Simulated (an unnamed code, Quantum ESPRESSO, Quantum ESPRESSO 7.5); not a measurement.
## 1T-PtTe2, 1 layer: biaxial strain by an ASE script

How do the band edges of 1T-PtTe2, 1 layer move against the vacuum when the sheet is stretched?

Program: Quantum ESPRESSO 7.5. Level of theory: plane-wave DFT, PBE, GBRV ultrasoft pseudopotentials (geometry by the unnamed code with PAW datasets; geometry under PBE). Results are calculated unless marked as measured.

**1. Set-up**

The cell holds 3 atoms: 2 Te and 1 Pt. Its edges and angles: a = 4.020 Å, b = 4.020 Å, c = 17.448 Å, α = 90.0°, β = 90.0°, γ = 120.0°. It derives from PtTe2. Vacuum lies along c.

**2. Geometry from the unnamed code**

The geometry comes first, from a plane-wave PAW code, so that the later runs on this slab share one structure.

input.yaml reads:

```yaml
crystal:
  lattice:
    - [4.02, 0.0, 0.0]
    - [-2.01, 3.4814221232, 0.0]
    - [0.0, 0.0, 17.4483267756]
  atoms:
    - { symbol: Te, position: [0.6666666667, 0.3333333333, 0.429840643] }
    - { symbol: Pt, position: [0.0, 0.0, 0.5] }
    - { symbol: Te, position: [0.3333333333, 0.6666666667, 0.570159357] }
kpoints:
  mp_grid: { grid: [12, 12, 1] }
hamiltonian:
  xc: pbe
scf:
  occupations: { method: fermi_dirac, width: 0.05 }
  convergence: { dr2_threshold: 1.0e-08 }
efield:
  axis: 3
  dipole_correction: true
  ramp_position: 0.97
  ramp_width: 0.04
relax:
  f_tol: 0.01
  cell: { fix: [c, alpha, beta] }
output:
  write_potential: true
  write_density: true
  volumetric_format: npy
```

The run is started by

```bash
$ dft run input.yaml --threads 4 --pin off --max-ram 8192MiB --backend cpu --events-out ev --progress --plain --runs-dir out
```

Numbers of over 12 decimals in the logs are rounded to 6 here.

What it wrote:

```text
Warning: relax.cell: scf.convergence.dr2_threshold = 1e-8 eV is looser than the 3e-10 eV advised for a relaxation that steers and ends on the stress (1e-10 eV for each atom of the cell: 3). What an SCF threshold leaves in a stress goes as its square root, and in the free energy as the threshold itself, and one threshold admits the most on a small cell: [figures from the program's tests cut] Set scf.convergence.dr2_threshold to 3e-10 eV or tighter. The threshold is an SCF's pass mark: one that does not reach it within its budget of iterations ends unconverged, or closes short of it on a stop that the run arms, and scf.convergence.dr2_threshold's page says what that costs each kind of run
Engine: dft, aarch64-unknown-linux-gnu
Pseudopotentials: kind: paw
Pseudopotential: Te, paw, valence charge 16, recommended cutoff 420 eV (normal), Te.paw
Pseudopotential: Pt, paw, valence charge 18, recommended cutoff 420 eV (normal), Pt.paw
Functional definition: PBE
  parameter kappa = 0.804
  parameter beta = 0.066725
  exchange = pbe_x(kappa = kappa, mu = beta*pi^2/3)
  correlation = pbe_c(beta = beta)
Crystal: 3 atoms, lattice volume = 244.195 Å³
Basis set: ecut = 420 eV, 4775 PW (Γ), exchange–correlation on 54×54×240 points (8 copies of the dense FFT grid, shifted against one another)
Bands: 30, of which v1, the nominal top of the filled ones, is band 25 counted from 1 (24 counted from 0)
Symmetry: 6 space group operations
k-points: 19 of 144 (time reversal used)
Non-local potential: Te, projectors of the file, l = 0: 2, l = 1: 2, l = 2: 2, l = 3: 2
Non-local potential: Pt, projectors of the file, l = 0: 3, l = 1: 2, l = 2: 2, l = 3: 1
PAW form: soft (Blöchl's): semilocal exchange-correlation on the pseudo side does not see the compensation charge
PAW one-centre angular grid: Te, 590 points (default); XC on 64 Gauss nodes
PAW one-centre angular grid: Pt, 590 points (default); XC on 64 Gauss nodes
Initial density: superposition of atomic densities (neutral atoms: chi_scale 0, normalization atom), corrected by the library's trained network
Initial wavefunctions: pseudopotential atomic-orbital guess
Functional: x = pbe(κ = 0.804, μ = 0.219515), c = pbe(β = 0.066725)
SCF iter   1: F=—  HF=-26483.694544 eV  |F-HF|=—  |Δ(HF+E_count)|=         —  Δρ=1.74e-3  dr2=8.03e-3  ethr=1.77e-3  p=0.000 e·Å  D=3.10e-4 V/Å  ΔV_dip=-0.01 eV  dr2_dipole=1.14e-6  V_vac-E_F(+/−)=4.36/4.37 eV  ⟨swp⟩=9.3  Hψ=2883  notcnv=0
efield: sawtooth ramp at fractional position 0.9700 (set: `efield.ramp_position`, or a place that a band, a saddle search or an elastic batch's reference lends), width 0.0400; the density the first Hamiltonian is built on has a dipole p = 0.000 e·Å; the dipole correction subtracts the counter field D = 3.10e-4 V/Å, which shifts the + side's vacuum level by -0.01 eV against the − side's; the planar-averaged density in the ramp window peaks in size at 2.9e-5 e/Å³
preconditioner: auto → Resta (q_TF=auto, 2.095 Å⁻¹)  ε∞=2.6  [insulator: Δε(μ)=0.679 eV  Ē_g=8.802 eV  σ=0.050 eV  W_gap=1.00  n_scr=40 (ndim 8)  ℏωp=11.1 eV  f_vac=0.654  D(μ)=0.01/eV (n_scr^D=0)  ε∞_Penn≈2.6  vacuum switching on, ρ_ref=5.6e-3 e/Å³]
SCF iter   2: F=—  HF=-26483.692708 eV  |F-HF|=—  |Δ(HF+E_count)|=   1.84e-3  Δρ=7.40e-4  dr2=3.22e-3  ethr=1.61e-5  p=-0.000 e·Å  D=-3.90e-5 V/Å  ΔV_dip=0.00 eV  dr2_dipole=1.64e-6  V_vac-E_F(+/−)=4.34/4.34 eV  ⟨swp⟩=3.3  Hψ=1446  notcnv=0  defer=2
SCF iter   3: F=—  HF=-26483.692613 eV  |F-HF|=—  |Δ(HF+E_count)|=   9.44e-5  Δρ=4.70e-4  dr2=5.12e-4  ethr=6.45e-6  p=0.000 e·Å  D=1.81e-4 V/Å  ΔV_dip=-0.00 eV  dr2_dipole=1.26e-6  V_vac-E_F(+/−)=4.30/4.30 eV  ⟨swp⟩=2.3  Hψ=810  notcnv=0  defer=2
SCF iter   4: F=—  HF=-26483.692748 eV  |F-HF|=—  |Δ(HF+E_count)|=   1.35e-4  Δρ=2.00e-4  dr2=9.20e-5  ethr=1.02e-6  p=-0.000 e·Å  D=-1.08e-4 V/Å  ΔV_dip=0.00 eV  dr2_dipole=1.30e-6  V_vac-E_F(+/−)=4.29/4.29 eV  ⟨swp⟩=2.4  Hψ=817  notcnv=0  defer=2
SCF iter   5: F=—  HF=-26483.692815 eV  |F-HF|=—  |Δ(HF+E_count)|=   6.67e-5  Δρ=6.60e-5  dr2=4.45e-5  ethr=1.84e-7  p=0.001 e·Å  D=3.82e-4 V/Å  ΔV_dip=-0.01 eV  dr2_dipole=1.18e-5  V_vac-E_F(+/−)=4.28/4.29 eV  ⟨swp⟩=2.0  Hψ=804  notcnv=0  defer=2
SCF iter   6: F=—  HF=-26483.692817 eV  |F-HF|=—  |Δ(HF+E_count)|=   2.61e-6  Δρ=2.75e-5  dr2=1.79e-6  ethr=8.89e-8  p=-0.000 e·Å  D=-2.03e-5 V/Å  ΔV_dip=0.00 eV  dr2_dipole=1.24e-8  V_vac-E_F(+/−)=4.29/4.29 eV  ⟨swp⟩=1.9  Hψ=619  notcnv=0  defer=2
SCF iter   7: F=—  HF=-26483.692858 eV  |F-HF|=—  |Δ(HF+E_count)|=   4.01e-5  Δρ=5.54e-6  dr2=2.09e-7  ethr=3.58e-9  p=-0.000 e·Å  D=-7.02e-6 V/Å  ΔV_dip=0.00 eV  dr2_dipole=4.60e-9  V_vac-E_F(+/−)=4.29/4.29 eV  ⟨swp⟩=2.6  Hψ=953  notcnv=0  defer=2
SCF iter   8: F=—  HF=-26483.692858 eV  |F-HF|=—  |Δ(HF+E_count)|=   3.70e-8  Δρ=1.98e-6  dr2=1.46e-8  ethr=4.18e-10  p=-0.000 e·Å  D=-2.80e-6 V/Å  ΔV_dip=0.00 eV  dr2_dipole=9.26e-11  V_vac-E_F(+/−)=4.29/4.29 eV  ⟨swp⟩=2.0  Hψ=735  notcnv=0  defer=2
SCF iter   9: F=-26483.692858 eV  HF=-26483.692858 eV  |F-HF|=4.33e-10  |Δ(HF+E_count)|=   1.76e-8  Δρ=3.61e-7  dr2=4.80e-10  ethr=2.00e-11  p=-0.000 e·Å  D=-1.98e-6 V/Å  ΔV_dip=0.00 eV  dr2_dipole=2.63e-11  V_vac-E_F(+/−)=4.29/4.29 eV  ⟨swp⟩=9.5  Hψ=3614  notcnv=0
SCF 1 converged in 9 iterations: F = -26483.692858 eV  dr2 = 4.80e-10
  greatest PAW one-centre occupation: 1.000 electrons in one spin orbital (limit 2), on the Pt atom at site 1 (counted from 0), in its partial waves of l = 0
relax step   1: F+E_penalty+E_count = -26483.69285761 eV  Δ(F+E_penalty+E_count) = +0.000e0 eV  max|allowed force component| = 2.029e0 eV/Å  Δτ_max = 0.0000 Å  P = +3.129 GPa  Ω = 244.195 Å³  fix = [c, alpha, beta]  reactions: c +3.261 GPa  (9 SCF iters, accepted)
Crystal: 3 atoms, lattice volume = 248.403 Å³
Basis set: ecut = 420 eV, 4895 PW (Γ), exchange–correlation on 54×54×240 points (8 copies of the dense FFT grid, shifted against one another)
Initial density: handed on by an earlier stage of this run
Initial wavefunctions: those handed on with the density
iter 1 solved again at ethr=1.38e-4 eV; its pass at ethr=3.10e-3 eV (dr2=6.90e-2 eV) is discarded
SCF iter   1: F=—  HF=-26483.999407 eV  |F-HF|=—  |Δ(HF+E_count)|=         —  Δρ=6.11e-3  dr2=7.23e-2  ethr=1.38e-4  p=0.000 e·Å  D=2.11e-6 V/Å  ΔV_dip=-0.00 eV  dr2_dipole=3.18e-10  V_vac-E_F(+/−)=4.59/4.59 eV  ⟨swp⟩=1.8  Hψ=3524  notcnv=0
[...]
SCF iter   6: F=—  HF=-26484.017315 eV  |F-HF|=—  |Δ(HF+E_count)|=   3.82e-5  Δρ=8.67e-6  dr2=1.57e-6  ethr=5.05e-9  p=-0.000 e·Å  D=-5.45e-5 V/Å  ΔV_dip=0.00 eV  dr2_dipole=4.63e-7  V_vac-E_F(+/−)=4.42/4.42 eV  ⟨swp⟩=2.0  Hψ=760  notcnv=0
SCF iter   7: F=—  HF=-26484.017315 eV  |F-HF|=—  |Δ(HF+E_count)|=   8.29e-8  Δρ=3.89e-6  dr2=1.37e-7  ethr=3.13e-9  p=0.000 e·Å  D=1.84e-5 V/Å  ΔV_dip=-0.00 eV  dr2_dipole=2.88e-8  V_vac-E_F(+/−)=4.42/4.42 eV  ⟨swp⟩=1.8  Hψ=596  notcnv=0
SCF iter   8: F=-26484.017315 eV  HF=-26484.017315 eV  |F-HF|=1.27e-10  |Δ(HF+E_count)|=   2.64e-8  Δρ=1.17e-6  dr2=7.13e-9  ethr=2.00e-11  p=0.000 e·Å  D=6.30e-6 V/Å  ΔV_dip=-0.00 eV  dr2_dipole=1.15e-9  V_vac-E_F(+/−)=4.42/4.42 eV  ⟨swp⟩=7.8  Hψ=3775  notcnv=0
SCF 3 converged in 8 iterations: F = -26484.017315 eV  dr2 = 7.13e-9
relax step   3: F+E_penalty+E_count = -26484.01731483 eV  Δ(F+E_penalty+E_count) = -2.739e-2 eV  max|allowed force component| = 8.171e-2 eV/Å  Δτ_max = 0.0300 Å  P = -0.201 GPa  Ω = 245.764 Å³  energy of the carried Pulay correction = -1.251e-4 eV  fix = [c, alpha, beta]  reactions: c -0.147 GPa  (8 SCF iters, accepted)
[...]
relax step   4: F+E_penalty+E_count = -26484.01850757 eV  Δ(F+E_penalty+E_count) = -1.193e-3 eV  max|allowed force component| = 9.162e-3 eV/Å  Δτ_max = 0.0038 Å  P = +0.010 GPa  Ω = 244.587 Å³  energy of the carried Pulay correction = -3.130e-5 eV  fix = [c, alpha, beta]  reactions: c +0.018 GPa  (7 SCF iters, accepted)
Initial wavefunctions: pseudopotential atomic-orbital guess (no wavefunctions were taken with the density)
iter 1 solved again at ethr=8.73e-7 eV; its pass at ethr=3.10e-3 eV (dr2=4.36e-4 eV) is discarded
SCF iter   1: F=—  HF=-26484.017925 eV  |F-HF|=—  |Δ(HF+E_count)|=         —  Δρ=3.59e-5  dr2=9.39e-8  ethr=8.73e-7  p=0.000 e·Å  D=2.94e-6 V/Å  ΔV_dip=-0.00 eV  dr2_dipole=4.83e-11  V_vac-E_F(+/−)=4.41/4.41 eV  ⟨swp⟩=3.5  Hψ=4232  notcnv=0
efield: sawtooth ramp at fractional position 0.9700 (set: `efield.ramp_position`, or a place that a band, a saddle search or an elastic batch's reference lends), width 0.0400; the density the first Hamiltonian is built on has a dipole p = 0.000 e·Å; the dipole correction subtracts the counter field D = 2.94e-6 V/Å, which shifts the + side's vacuum level by -0.00 eV against the − side's; the planar-averaged density in the ramp window peaks in size at 4.4e-6 e/Å³
eigensolver tolerance schedule: the retry pair's looser diagonalisation over-reported the residual by 4646.93 of it (diagonalisation noise at an unbounded share of the residual, at the tolerance the schedule requests for it); recorded, not acted on — ethr = c·dr2/N_el stays at c = 1.0e-1
preconditioner: auto → Resta (q_TF=auto, 2.094 Å⁻¹)  ε∞=2.8  [insulator: Δε(μ)=0.795 eV  Ē_g=8.236 eV  σ=0.050 eV  W_gap=1.00  n_scr=40 (ndim 8)  ℏωp=11.1 eV  f_vac=0.637  D(μ)=0.00/eV (n_scr^D=0)  ε∞_Penn≈2.8  vacuum switching on, ρ_ref=4.9e-3 e/Å³]
SCF iter   2: F=—  HF=-26484.018340 eV  |F-HF|=—  |Δ(HF+E_count)|=   4.15e-4  Δρ=1.80e-5  dr2=3.06e-8  ethr=1.88e-10  p=0.000 e·Å  D=4.51e-6 V/Å  ΔV_dip=-0.00 eV  dr2_dipole=1.15e-10  V_vac-E_F(+/−)=4.41/4.41 eV  ⟨swp⟩=4.7  Hψ=1706  notcnv=0
SCF iter   3: F=—  HF=-26484.018477 eV  |F-HF|=—  |Δ(HF+E_count)|=   1.37e-4  Δρ=7.83e-6  dr2=1.25e-8  ethr=2.00e-11  p=0.000 e·Å  D=1.85e-6 V/Å  ΔV_dip=-0.00 eV  dr2_dipole=4.11e-10  V_vac-E_F(+/−)=4.41/4.41 eV  ⟨swp⟩=15.7  Hψ=4411  notcnv=0
SCF iter   4: F=-26484.018538 eV  HF=-26484.018531 eV  |F-HF|=6.91e-6  |Δ(HF+E_count)|=   5.35e-5  Δρ=2.10e-6  dr2=7.78e-9  ethr=2.00e-11  p=0.000 e·Å  D=6.77e-6 V/Å  ΔV_dip=-0.00 eV  dr2_dipole=1.33e-9  V_vac-E_F(+/−)=4.41/4.41 eV  ⟨swp⟩=15.4  Hψ=4290  notcnv=0
SCF 5 converged in 4 iterations: F = -26484.018538 eV  dr2 = 7.78e-9
relax step   5: F+E_penalty+E_count = -26484.01853755 eV  Δ(F+E_penalty+E_count) = -2.999e-5 eV  max|allowed force component| = 9.152e-3 eV/Å  Δτ_max = 0.0000 Å  P = +0.010 GPa  Ω = 244.587 Å³  fix = [c, alpha, beta]  reactions: c +0.017 GPa  stress off target by 6.31e-3 GPa on what of the cell is left free  SCF on the basis re-selected at this cell (its energy is not comparable with the rows above)  (4 SCF iters)
basis re-selected at this cell: Δ(F+E_penalty+E_count) = -2.999e-5 eV, ΔP = -0.001 GPa vs the last step (what re-selecting the basis moved, of the pressure what is left beyond the Pulay correction that the steps carried, after the strain that the cell walked since its last selection, with what the two solves' SCF thresholds leave and, on support functions, any second-order correction that the steps lacked; it is no m [...]
WARN: The output density's exchange-correlation potential varies sharply where the density is thin. Do not read a vacuum level from v_tot or v_xc, or from such a field of the output density. On a cell that repeats whose density bears no net charge and no dipole along the vacuum's axis use v_es (v_loc + v_h of the components); under efield.dipole_correction with no amplitude use v_es + v_field, which holds any externa [...]
SCF converged after 4 iterations
Free energy (F): -26484.018538 eV
Harris-Foulkes:  -26484.018531 eV  (|F-HF|=6.91e-6)
Internal energy: -26484.018503 eV  (E = F + TS)
E sigma→0 (E₀):  -26484.018520 eV
Entropy (-TS):   -0.000034 eV (-0.011 meV/atom)
Fermi energy:    1.008035 eV
Dipole field:    D = -0.000038 V/Å  (p = -0.000051 e·Å, saw-weighted, corrected)
Work function:   Φ+ = 4.4081 eV   Φ− = 4.4074 eV
Levels:          The Fermi level and band energies are counted from a zero that moves with the ramp; work functions are not
--- Per-component energies (eV) ---
  E_band       = -1322.755464
  E_kinetic    = 998.446744
  E_local      = -31384.640970  (includes V_loc(G=0)·N_el)
  E_nonlocal   = -421.765762
  E_hartree    = 15522.726528
  E_xc         = -510.160069
  E_vxc        = -510.779265  (∫ρ·V_xc dr)
  E_paw        = -18779.168326  (= ΣΔE_a)
  E_vpaw       = -1049.475063  (= ΣTr[D̂ρ^β])
  E_aug_tail   = -0.000138  (compensation charges beyond the density's cutoff)
  E_efield     = 0.000000  (sawtooth field / dipole correction)
  E_vefield    = 0.000328  (∫n·V_field dr)
  E_ewald      = 8090.543489
  E_smearing   = -0.000034  (= −TS)
  E_closure    = 0.000000  (closes the sum)
  Σ components = -26484.018538   (vs F -26484.018538, Δ=0.00e0)
--- Forces (eV/Å), atoms counted from 1 ---
  atom   1  Te     0.00000000    -0.00000000    -0.00915127
  atom   2  Pt     0.00000000     0.00000000     0.00000203
  atom   3  Te    -0.00000000     0.00000000     0.00915250
  max |Σ_I F_I| component: 3.26e-6 eV/Å
--- Stress (GPa, compression-positive) ---
        0.006308       0.000000       0.000000
        0.000000       0.006308      -0.000000
        0.000000      -0.000000       0.016637
  P = ⅓ Tr σ = 0.0098 GPa (0.098 kbar)
--- Band table (eV; the first three rows and the last of 19) ---
  k-point 0: bands = [... 21 lower, -1.2387, 0.0082, 0.6396, 0.6396, 2.9727, 2.9727, 4.4230, 4.7470, ... 1 higher]
  k-point 1: bands = [... 21 lower, -1.3788, 0.1217, 0.3925, 0.5765, 2.4540, 2.8628, 4.6290, 5.0098, ... 1 higher]
  k-point 2: bands = [... 21 lower, -1.7420, -0.0898, 0.3445, 0.3822, 1.6343, 2.6874, 5.0338, 5.2434, ... 1 higher]
  k-point 18: bands = [... 21 lower, -2.4018, -1.7978, -0.9981, -0.9981, 1.7283, 1.7283, 5.0607, 7.2266, ... 1 higher]
--- Relaxed structure (4 steps of the walk, 4 accepted, 1 SCFs on fresh bases) ---
  F+E_penalty+E_count = -26484.01853755 eV   max|allowed force component| = 9.152e-3 eV/Å   (the final SCF, on the basis selected at the relaxed cell)
  cell:  # Å, volume = 244.5866 Å³
    - [4.023223, 0, 0]
    - [-2.011612, 3.484213, 0]
    - [0, 0, 17.4483267756]
  atoms:
    - { symbol: Te, position: [0.666667, 0.333333, 0.420376] }
    - { symbol: Pt, position: [0, 0, 0.500000] }
    - { symbol: Te, position: [0.333333, 0.666667, 0.579624] }
```

It took 12 s on 4 threads of Arm Neoverse V2, shared host; peak memory 0.57 GiB; 47 s of CPU time.

Relaxation path:

```tsv
step	energy less that of the first step (eV)	largest force component (eV/Å)	pressure (GPa)	volume (Å³)
1	0.0000	2.0294	3.13	244.19
2	-0.2971	0.4796	-0.95	248.40
3	-0.3245	0.0817	-0.20	245.76
4	-0.3257	0.0092	0.01	244.59
5*	-0.3257	0.0092	0.01	244.59
```

Relaxation steps marked * repeat the geometry before them on a plane-wave basis chosen anew for their cell, so energy and pressure can jump there.

Forces are held to the 6 operations that the run works with; a distortion that breaks them can't arise in this run.

```tsv
cell as run	before	after	change
a (Å)	4.020	4.023	+0.1 %
b (Å)	4.020	4.023	+0.1 %
```

The atoms that moved most (Å, along periodic axes as changes of fractional coordinates times the final cell, across vacuum about the mean position):

```tsv
atom	dx	dy	dz	length
Te3	0.000	0.000	0.165	0.165
Te1	0.000	0.000	-0.165	0.165
```

Final coordinates:

```xyz
3
Lattice="4.0232 0.0000 0.0000 -2.0116 3.4842 0.0000 0.0000 0.0000 17.4483" Properties=species:S:1:pos:R:3
Te    2.0116    1.1614    7.3349
Pt    0.0000    0.0000    8.7242
Te    0.0000    2.3228   10.1135
```

Read from the output:

- free energy: -26484.0185 eV
- Fermi energy: 1.008 eV
- gap by band count: 0.7952 eV
- symmetry operations: 6
- dipole along the normal: -5.08e-5 e·Å
- vacuum level at the upper face over a Fermi level inside the gap: 4.408 eV
- vacuum level at the lower face over a Fermi level inside the gap: 4.407 eV

[end of part 1 of 2]

[Logs are printed without paths, hosts, clocks, repeated set-up lines and the standing remarks that a program may print on its own settings, such as how far it seeks lower states.]

[Hosts, paths, dates, database ids (printed as entryN), source tags and the programs' standing remarks are cut or masked in the printed files.]

[Maps of the electrostatic potential energy from the unnamed code leave out the sawtooth potential of an applied field or a dipole correction, so their vacuum need not be flat; planar profiles and work functions include it.]
